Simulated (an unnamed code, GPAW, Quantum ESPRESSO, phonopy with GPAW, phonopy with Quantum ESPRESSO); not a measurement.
# TlH3 (Pm-3m): modes at Γ in several programs

Aim: the zone-centre modes of TlH3 (Pm-3m) from the forces on displaced atoms, in more than one program.

Program: the unnamed code. Level of theory: DFT LDA, scalar-relativistic, plane waves, PAW (first level). Results are calculated unless marked as measured.

The structure was built from a prototype and need not be the compound's stable phase.

### 1. Set-up

It takes space group Pm-3m (No. 221, cubic). The conventional cell has a = 4.433 Å, b = 4.433 Å, c = 4.433 Å, α = 90.00°, β = 90.00°, γ = 90.00°. Nearest to Tl lie 6 H at 2.22 Å. H has 2 Tl at 2.22 Å nearest. Farther neighbours are not listed.

### 2. A first look

A cheap run with smearing and empty bands tells whether the crystal has a gap, which sets the smearing width and the k meshes later on.

File input.yaml:

```yaml
crystal:
  lattice:
    - [4.4329, 0.0, 0.0]
    - [0.0, 4.4329, 0.0]
    - [0.0, 0.0, 4.4329]
  atoms:
    - { symbol: Tl, position: [0.0, 0.0, 0.0] }
    - { symbol: H, position: [0.5, 0.0, 0.0] }
    - { symbol: H, position: [0.0, 0.5, 0.0] }
    - { symbol: H, position: [0.0, 0.0, 0.5] }
kpoints:
  mp_grid: { grid: [4, 4, 4] }
hamiltonian:
  xc: lda
scf:
  occupations: { method: gaussian, width: 0.1 }
output:
  forces: true
  stress: true
  eigenvalues: true
```

Run with:

```console
$ dft run input.yaml --threads 2 --pin off --max-ram 5120MiB --backend cpu --events-out ev --progress --plain --runs-dir out
```

Numbers of over 12 decimals in the logs are rounded to 6 here.

Log:

```text
Engine: dft, aarch64-unknown-linux-gnu
Pseudopotentials: kind: paw
Pseudopotential: Tl, paw, valence charge 13, recommended cutoff 420 eV (normal), Tl.paw
Pseudopotential: H, paw, valence charge 1, recommended cutoff 420 eV (normal), H.paw
Functional definition: SPW92
  exchange = slater_x
  correlation = pw_c
Crystal: 4 atoms, lattice volume = 87.109 Å³
Basis set: ecut = 420 eV, 1743 PW (Γ)
Bands: 12, of which v1, the nominal top of the filled ones, is band 8 counted from 1 (7 counted from 0)
Symmetry: 48 space group operations
Space group: Pm-3m (ITA 221), of the structure as read, at distance tolerance 4.4e-5 Å
k-points: 10 of 64
Non-local potential: Tl, projectors of the file, l = 0: 2, l = 1: 2, l = 2: 2, l = 3: 1
Non-local potential: H, projectors of the file, l = 0: 2, l = 1: 1
PAW form: soft (Blöchl's): semilocal exchange-correlation on the pseudo side does not see the compensation charge
[...]
E_smearing   = -0.009643  (= −TS)
  E_closure    = -0.000000  (closes the sum)
  Σ components = -11190.298840   (vs F -11190.298840, Δ=0.00e0)
--- Forces (eV/Å), atoms counted from 1 ---
  atom   1  Tl    -0.00000000     0.00000000     0.00000000
  atom   2  H     -0.00000000    -0.00000000    -0.00000000
  atom   3  H      0.00000000    -0.00000000     0.00000000
  atom   4  H      0.00000000    -0.00000000    -0.00000000
  max |Σ_I F_I| component: 1.77e-31 eV/Å
--- Stress (GPa, compression-positive) ---
       -8.211305      -0.000000      -0.000000
        0.000000      -8.211305       0.000000
       -0.000000       0.000000      -8.211305
  P = ⅓ Tr σ = -8.2113 GPa (-82.113 kbar)
--- Band table (eV; the first three rows and the last of 10) ---
  k-point 0: bands = [... 4 lower, -10.6025, -7.3635, 0.3188, 0.3188, 3.4384, 3.4384, 3.4384, 4.2046]
  k-point 1: bands = [... 4 lower, -10.6019, -7.0385, -1.5505, 0.3776, 3.1223, 3.7184, 3.7184, 6.4479]
  k-point 2: bands = [... 4 lower, -10.6013, -6.5471, -3.0336, 0.4387, 3.4376, 4.0572, 4.0572, 5.6530]
  k-point 9: bands = [... 4 lower, -10.6419, -4.4205, -2.5843, -2.5843, -2.5843, 5.7498, 5.7498, 5.7498]
[key lines of the parts left out:]
SCF converged after 7 iterations
Free energy (F): -11190.298840 eV
Fermi energy:    -0.180672 eV
```

Wall time 0.43 s (2 threads of Arm Neoverse V2, shared host); peak memory 0.31 GiB; 0.7 s of CPU time.

Numbers from this step:

- pressure: -8.211 GPa
- volume per atom: 21.78 Å³
- gap on the k-mesh: 0 eV

No gap opens on this mesh, so smearing is kept; the start stands at -8.2 GPa.

### 3. Rough relaxation

The start is far from rest, so a first relaxation with loose thresholds takes it most of the way.

Changes to input.yaml since step 2:

```diff
@@ -20 +20,6 @@
   eigenvalues: true
+relax:
+  adjacent_minimum: "off"
+  f_tol: 0.05
+  max_steps: 80
+  cell: { stress_tol: 0.5 }
```

Log:

```text
[...]
Crystal: 4 atoms, lattice volume = 87.109 Å³
Basis set: ecut = 420 eV, 1743 PW (Γ)
Bands: 12, of which v1, the nominal top of the filled ones, is band 8 counted from 1 (7 counted from 0)
Symmetry: 48 space group operations
[...]
k-points: 10 of 64
[...]
SCF iter   1: F=—  HF=-11190.321964 eV  |F-HF|=—  |Δ(HF+E_count)|=         —  Δρ=1.10e-2  dr2=9.43e-2  ethr=1.77e-3  ⟨swp⟩=6.1  Hψ=721  notcnv=0
[...]
SCF iter   7: F=-11190.298840 eV  HF=-11190.298840 eV  |F-HF|=1.33e-10  |Δ(HF+E_count)|=   5.02e-8  Δρ=1.03e-6  dr2=5.78e-10  ethr=6.25e-10  ⟨swp⟩=6.2  Hψ=542  notcnv=0
SCF 1 converged in 7 iterations: F = -11190.298840 eV  dr2 = 5.78e-10
[...]
-0.000000      -0.030964      -0.000000
        0.000000      -0.000000      -0.030964
  P = ⅓ Tr σ = -0.0310 GPa (-0.310 kbar)
--- Band table (eV; the first three rows and the last of 10) ---
  k-point 0: bands = [... 4 lower, -7.7560, -6.4927, 4.4342, 4.4342, 7.0226, 7.0226, 7.0226, 9.4138]
  k-point 1: bands = [... 4 lower, -7.7534, -5.9398, 1.0766, 4.5530, 7.5344, 7.5344, 7.9024, 11.9175]
  k-point 2: bands = [... 4 lower, -7.7507, -4.8489, -1.5261, 4.6832, 8.1971, 8.1971, 8.8582, 9.8015]
  k-point 9: bands = [... 4 lower, -7.8895, -1.0024, -0.6553, -0.6553, -0.6553, 8.9961, 8.9961, 8.9961]
--- Relaxed structure (5 steps of the walk, 5 accepted, 1 SCFs on fresh bases) ---
  F+E_penalty+E_count = -11191.40812103 eV   max|allowed force component| = 4.461e-30 eV/Å   (the final SCF, on the basis selected at the relaxed cell)
  cell:  # Å, volume = 57.3017 Å³
    - [3.855279, 0, 0]
    - [0, 3.855279, 0]
    - [0, 0, 3.855279]
  atoms:
    - { symbol: Tl, position: [0, 0, 0] }
    - { symbol: H, position: [0.500000, 0, 0] }
    - { symbol: H, position: [0, 0.500000, 0] }
    - { symbol: H, position: [0, 0, 0.5] }
[key lines of the parts left out:]
SCF converged after 5 iterations
Free energy (F): -11191.408121 eV
Fermi energy:    3.629709 eV
```

Elapsed: 2.3 s, on 2 threads; peak memory 0.31 GiB.

Step by step:

```
step  energy less that of the first step (eV)  largest force component (eV/Å)  pressure (GPa)  volume (Å³)
   1                                   0.0000                          0.0000           -8.21        87.11
   2                                  -0.6010                          0.0000           -7.27        74.98
   3                                  -1.0159                          0.0000           -4.19        64.03
   4                                  -1.0888                          0.0000            3.04        54.21
   5                                  -1.1155                          0.0000            0.04        57.30
  6*                                  -1.1093                          0.0000           -0.03        57.30
```

Relaxation steps marked * repeat the geometry before them on a plane-wave basis chosen anew for their cell, so energy and pressure can jump there.

The run keeps the 48 symmetry operations that it works with, so distortions that break them were not tested.

```
     cell as run  before  after   change
           a (Å)   4.433  3.855  -13.0 %
           b (Å)   4.433  3.855  -13.0 %
           c (Å)   4.433  3.855  -13.0 %
volume (Å³/atom)   21.78  14.33  -34.2 %
```

Final coordinates:

```xyz
4
Lattice="3.8553 0.0000 0.0000 0.0000 3.8553 0.0000 0.0000 0.0000 3.8553" Properties=species:S:1:pos:R:3 pbc="T T T"
Tl    0.0000    0.0000    0.0000
H     1.9276    0.0000    0.0000
H     0.0000    1.9276    0.0000
H     0.0000    0.0000    1.9276
```

Worked out from the results:

```
pressure        : -0.03096 GPa
volume per atom : 14.33 Å³
```

### 4. Relaxing the cell and atoms

Harmonic phonons need atoms free of forces, and the cell at zero pressure is wanted, so the reference level first brings cell and atoms to rest.

File input.yaml:

```yaml
crystal:
  lattice:
    - [3.8552791775, 0.0, 0.0]
    - [0.0, 3.8552791775, 0.0]
    - [0.0, 0.0, 3.8552791775]
  atoms:
    - { symbol: Tl, position: [0.0, 0.0, 0.0] }
    - { symbol: H, position: [0.5, 0.0, 0.0] }
    - { symbol: H, position: [0.0, 0.5, 0.0] }
    - { symbol: H, position: [0.0, 0.0, 0.5] }
kpoints:
  mp_grid: { grid: [12, 12, 12] }
hamiltonian:
  xc: lda
scf:
  occupations: { method: gaussian, width: 0.1 }
output:
  forces: true
  stress: true
  eigenvalues: true
  write_density: true
  write_potential: true
  elf: true
  volumetric_format: npy
relax:
  adjacent_minimum: "off"
  f_tol: 0.005
  max_steps: 80
  cell: { stress_tol: 0.05 }
```

Log:

```text
[...]
Crystal: 4 atoms, lattice volume = 57.302 Å³
Basis set: ecut = 420 eV, 1141 PW (Γ)
Bands: 12, of which v1, the nominal top of the filled ones, is band 8 counted from 1 (7 counted from 0)
Symmetry: 48 space group operations
[...]
k-points: 84 of 1728
[...]
SCF iter   1: F=—  HF=-11191.400254 eV  |F-HF|=—  |Δ(HF+E_count)|=         —  Δρ=1.11e-2  dr2=4.44e-2  ethr=1.77e-3  ⟨swp⟩=5.9  Hψ=6072  notcnv=0
[...]
SCF iter   6: F=-11191.386153 eV  HF=-11191.386153 eV  |F-HF|=1.50e-9  |Δ(HF+E_count)|=   3.26e-8  Δρ=2.60e-6  dr2=3.32e-9  ethr=6.25e-10  ⟨swp⟩=9.4  Hψ=6551  notcnv=0
SCF 1 converged in 6 iterations: F = -11191.386153 eV  dr2 = 3.32e-9
[...]
relax step   1: F+E_penalty+E_count = -11191.38615270 eV  Δ(F+E_penalty+E_count) = +0.000e0 eV  max|allowed force component| = 1.370e-29 eV/Å  Δτ_max = 0.0000 Å  P = +0.215 GPa  Ω = 57.302 Å³  (6 SCF iters, dr2 threshold 1.00e-7 eV, accepted)
[...]
relax step   2: F+E_penalty+E_count = -11191.38601696 eV  Δ(F+E_penalty+E_count) = +1.357e-4 eV  max|allowed force component| = 8.009e-31 eV/Å  Δτ_max = 0.0000 Å  P = -0.092 GPa  Ω = 57.667 Å³  energy of the carried Pulay correction = -2.748e-4 eV  (4 SCF iters, dr2 threshold 1.16e-7 eV, accepted)
[...]
relax step   4: F+E_penalty+E_count = -11191.38633862 eV  Δ(F+E_penalty+E_count) = -2.077e-4 eV  max|allowed force component| = 1.572e-30 eV/Å  Δτ_max = 0.0000 Å  P = +0.002 GPa  Ω = 57.557 Å³  stress off target by 1.70e-3 GPa  SCF on the basis re-selected at this cell (its energy is not comparable with the rows above)  (4 SCF iters)
basis re-selected at this cell: Δ(F+E_penalty+E_count) = -2.077e-4 eV, ΔP = +0.002 GPa vs the last step (what re-selecting the basis moved, of the pressure what is left beyond the Pulay correction that the steps carried, after the strain that the cell walked since its last selection, with what the two solves' SCF thresholds leave and, on support functions, any second-order correction that the steps lacked; it is no m [...]
SCF converged after 4 iterations
Free energy (F): -11191.386339 eV
[...]
Internal energy: -11191.383991 eV  (E = F + TS)
E sigma→0 (E₀):  -11191.385165 eV
Entropy (-TS):   -0.002348 eV (-0.587 meV/atom)
Fermi energy:    3.508854 eV
[...]
--- Stress (GPa, compression-positive) ---
        0.001704       0.000000       0.000000
        0.000000       0.001704      -0.000000
        0.000000      -0.000000       0.001704
  P = ⅓ Tr σ = 0.0017 GPa (0.017 kbar)
--- Band table (eV; the first three rows and the last of 84) ---
  k-point 0: bands = [... 4 lower, -7.7887, -6.5030, 4.3844, 4.3844, 6.9766, 6.9766, 6.9766, 9.3555]
  k-point 1: bands = [... 4 lower, -7.7883, -6.4440, 3.7139, 4.3997, 7.0391, 7.0391, 7.2347, 9.8753]
  k-point 2: bands = [... 4 lower, -7.7874, -6.2626, 2.4128, 4.4424, 7.2179, 7.2179, 7.5590, 11.1579]
  k-point 83: bands = [... 4 lower, -7.9201, -1.0486, -0.6775, -0.6775, -0.6775, 8.9534, 8.9534, 8.9534]
--- Relaxed structure (3 steps of the walk, 3 accepted, 1 SCFs on fresh bases) ---
[...]
cell:  # Å, volume = 57.5570 Å³
    - [3.860997, 0, 0]
    - [0, 3.860997, 0.0]
    - [0, 0.0, 3.860997]
  atoms:
    - { symbol: Tl, position: [0, 0, 0] }
    - { symbol: H, position: [0.5, 0, 0] }
    - { symbol: H, position: [0, 0.5, 0] }
    - { symbol: H, position: [0, 0, 0.5] }
```

The job ended after 6 s (2 threads; peak memory 0.39 GiB; 12 s of CPU time).

Relaxation path:

```
step  energy less that of the first step (eV)  largest force component (eV/Å)  pressure (GPa)  volume (Å³)
   1                                   0.0000                          0.0000            0.22        57.30
   2                                   0.0001                          0.0000           -0.09        57.67
   3                                   0.0000                          0.0000            0.00        57.56
  4*                                  -0.0002                          0.0000            0.00        57.56
```

Relaxation steps marked * repeat the geometry before them on a plane-wave basis chosen anew for their cell, so energy and pressure can jump there.

The run keeps the 48 symmetry operations that it works with, so distortions that break them were not tested.

```
conventional cell, symmetrised  before  after  change
                         a (Å)   3.855  3.861  +0.1 %
                         b (Å)   3.855  3.861  +0.1 %
                         c (Å)   3.855  3.861  +0.1 %
              volume (Å³/atom)   14.33  14.39  +0.4 %
```

The relaxed structure:

```xyz
4
Lattice="3.8610 0.0000 0.0000 0.0000 3.8610 0.0000 0.0000 0.0000 3.8610" Properties=species:S:1:pos:R:3 pbc="T T T"
Tl    0.0000    0.0000    0.0000
H     1.9305    0.0000    0.0000
H     0.0000    1.9305    0.0000
H     0.0000    0.0000    1.9305
```

Numbers from this step:

```
pressure        : 0.001704 GPa
volume per atom : 14.39 Å³
```

### 5. Tight relaxation

Linear response wants forces and stress near zero, so the relaxation is tightened. Mesh or smearing change with it, which can move the cell a little.

input.yaml, the sections that differ from step 4:

```yaml
crystal:
  lattice:
    - [3.8609965203, 0.0, 0.0]
    - [0.0, 3.8609965203, 0.0]
    - [0.0, 0.0, 3.8609965203]
  atoms:
    - { symbol: Tl, position: [0.0, 0.0, 0.0] }
    - { symbol: H, position: [0.5, 0.0, 0.0] }
    - { symbol: H, position: [0.0, 0.5, 0.0] }
    - { symbol: H, position: [0.0, 0.0, 0.5] }
scf:
  occupations: { method: methfessel_paxton, width: 0.15 }
relax:
  adjacent_minimum: "off"
  f_tol: 0.001
  max_steps: 60
  cell: { stress_tol: 0.01 }
# kpoints, hamiltonian, output: as in step 4
```

Log:

```text
[...]
Crystal: 4 atoms, lattice volume = 57.557 Å³
Basis set: ecut = 420 eV, 1141 PW (Γ)
Bands: 12, of which v1, the nominal top of the filled ones, is band 8 counted from 1 (7 counted from 0)
Symmetry: 48 space group operations
[...]
k-points: 84 of 1728
[...]
SCF iter   1: F=—  HF=-11191.399730 eV  |F-HF|=—  |Δ(HF+E_count)|=         —  Δρ=1.12e-2  dr2=4.57e-2  ethr=1.77e-3  ⟨swp⟩=5.6  Hψ=5971  notcnv=0
[...]
SCF iter   6: F=-11191.385315 eV  HF=-11191.385315 eV  |F-HF|=1.28e-9  |Δ(HF+E_count)|=   4.29e-8  S|Δr|=    0.00e0  Δρ=2.57e-6  dr2=3.11e-9  ethr=6.25e-10  ⟨swp⟩=9.1  Hψ=6523  notcnv=0
SCF 1 converged in 6 iterations: F = -11191.385315 eV  dr2 = 3.11e-9
[...]
relax step   1: F+E_penalty+E_count = -11191.38531514 eV  Δ(F+E_penalty+E_count) = +0.000e0 eV  max|allowed force component| = 1.402e-30 eV/Å  Δτ_max = 0.0000 Å  P = -0.000 GPa  Ω = 57.557 Å³  (6 SCF iters, dr2 threshold 1.00e-7 eV, accepted)
[...]
eigensolver tolerance schedule: the retry pair's looser diagonalisation over-reported the residual by 4546.37 of it (diagonalisation noise at 0.17 of the residual, at the tolerance the schedule requests for it); recorded, not acted on — ethr = c·dr2/N_el stays at c = 1.0e-1
[...]
SCF 2 converged in 4 iterations: F = -11191.385315 eV  dr2 = 5.93e-13
relax step   2: F+E_penalty+E_count = -11191.38531514 eV  Δ(F+E_penalty+E_count) = -8.731e-10 eV  max|allowed force component| = 9.996e-31 eV/Å  Δτ_max = 0.0000 Å  P = -0.000 GPa  Ω = 57.557 Å³  stress off target by 2.56e-4 GPa  SCF on the basis re-selected at this cell (its energy is not comparable with the rows above)  (4 SCF iters)
[...]
SCF converged after 4 iterations
Stability not checked: this state was not tested for a lower state beside it, because cold or Methfessel-Paxton smearing, or corrected tetrahedra, fill the levels in a way that the test cannot read (fill_not_monotonic; see scf.lower_state_search)
Free energy (F): -11191.385315 eV
[...]
Internal energy: -11191.384465 eV  (E = F + TS)
E sigma→0 (E₀):  -11191.385103 eV
Entropy (-TS):   -0.000850 eV (-0.212 meV/atom)
Fermi energy:    3.515660 eV
[...]
--- Stress (GPa, compression-positive) ---
       -0.000256       0.000000      -0.000000
        0.000000      -0.000256       0.000000
        0.000000       0.000000      -0.000256
  P = ⅓ Tr σ = -0.0003 GPa (-0.003 kbar)
--- Band table (eV; the first three rows and the last of 84) ---
  k-point 0: bands = [... 4 lower, -7.7885, -6.5031, 4.3842, 4.3842, 6.9766, 6.9766, 6.9766, 9.3555]
  k-point 1: bands = [... 4 lower, -7.7882, -6.4440, 3.7137, 4.3994, 7.0391, 7.0391, 7.2346, 9.8752]
  k-point 2: bands = [... 4 lower, -7.7872, -6.2627, 2.4126, 4.4421, 7.2179, 7.2179, 7.5589, 11.1579]
  k-point 83: bands = [... 4 lower, -7.9200, -1.0485, -0.6777, -0.6777, -0.6777, 8.9533, 8.9533, 8.9533]
--- Relaxed structure (1 steps of the walk, 1 accepted, 1 SCFs on fresh bases) ---
[...]
cell:  # Å, volume = 57.5570 Å³
    - [3.8609965203, 0.0, 0.0]
    - [0.0, 3.8609965203, 0.0]
    - [0.0, 0.0, 3.8609965203]
  atoms:
    - { symbol: Tl, position: [0.0, 0.0, 0.0] }
    - { symbol: H, position: [0.5, 0.0, 0.0] }
    - { symbol: H, position: [0.0, 0.5, 0.0] }
    - { symbol: H, position: [0.0, 0.0, 0.5] }
```

Wall time 3.2 s (2 threads); peak memory 0.39 GiB; 6.2 s of CPU time.

Little changed from the start: no atom moved by 0.005 Å and no cell edge by 0.1 %.

Worked out from the results:

```yaml
pressure: -2.56e-4 GPa
```

The pressure is down to 2.6e-4 GPa, small enough for phonons.

[end of part 1 of 3]

[Host names and launcher messages were left out of these logs when they were recorded.]

[Logs are printed without paths, hosts, clocks, repeated set-up lines and the standing remarks that a program may print on its own settings, such as how far it seeks lower states.]

[Hosts, paths, dates, database ids (printed as entryN), source tags and the programs' standing remarks are cut or masked in the printed files.]

[This study's Quantum ESPRESSO runs used version 7.5.]
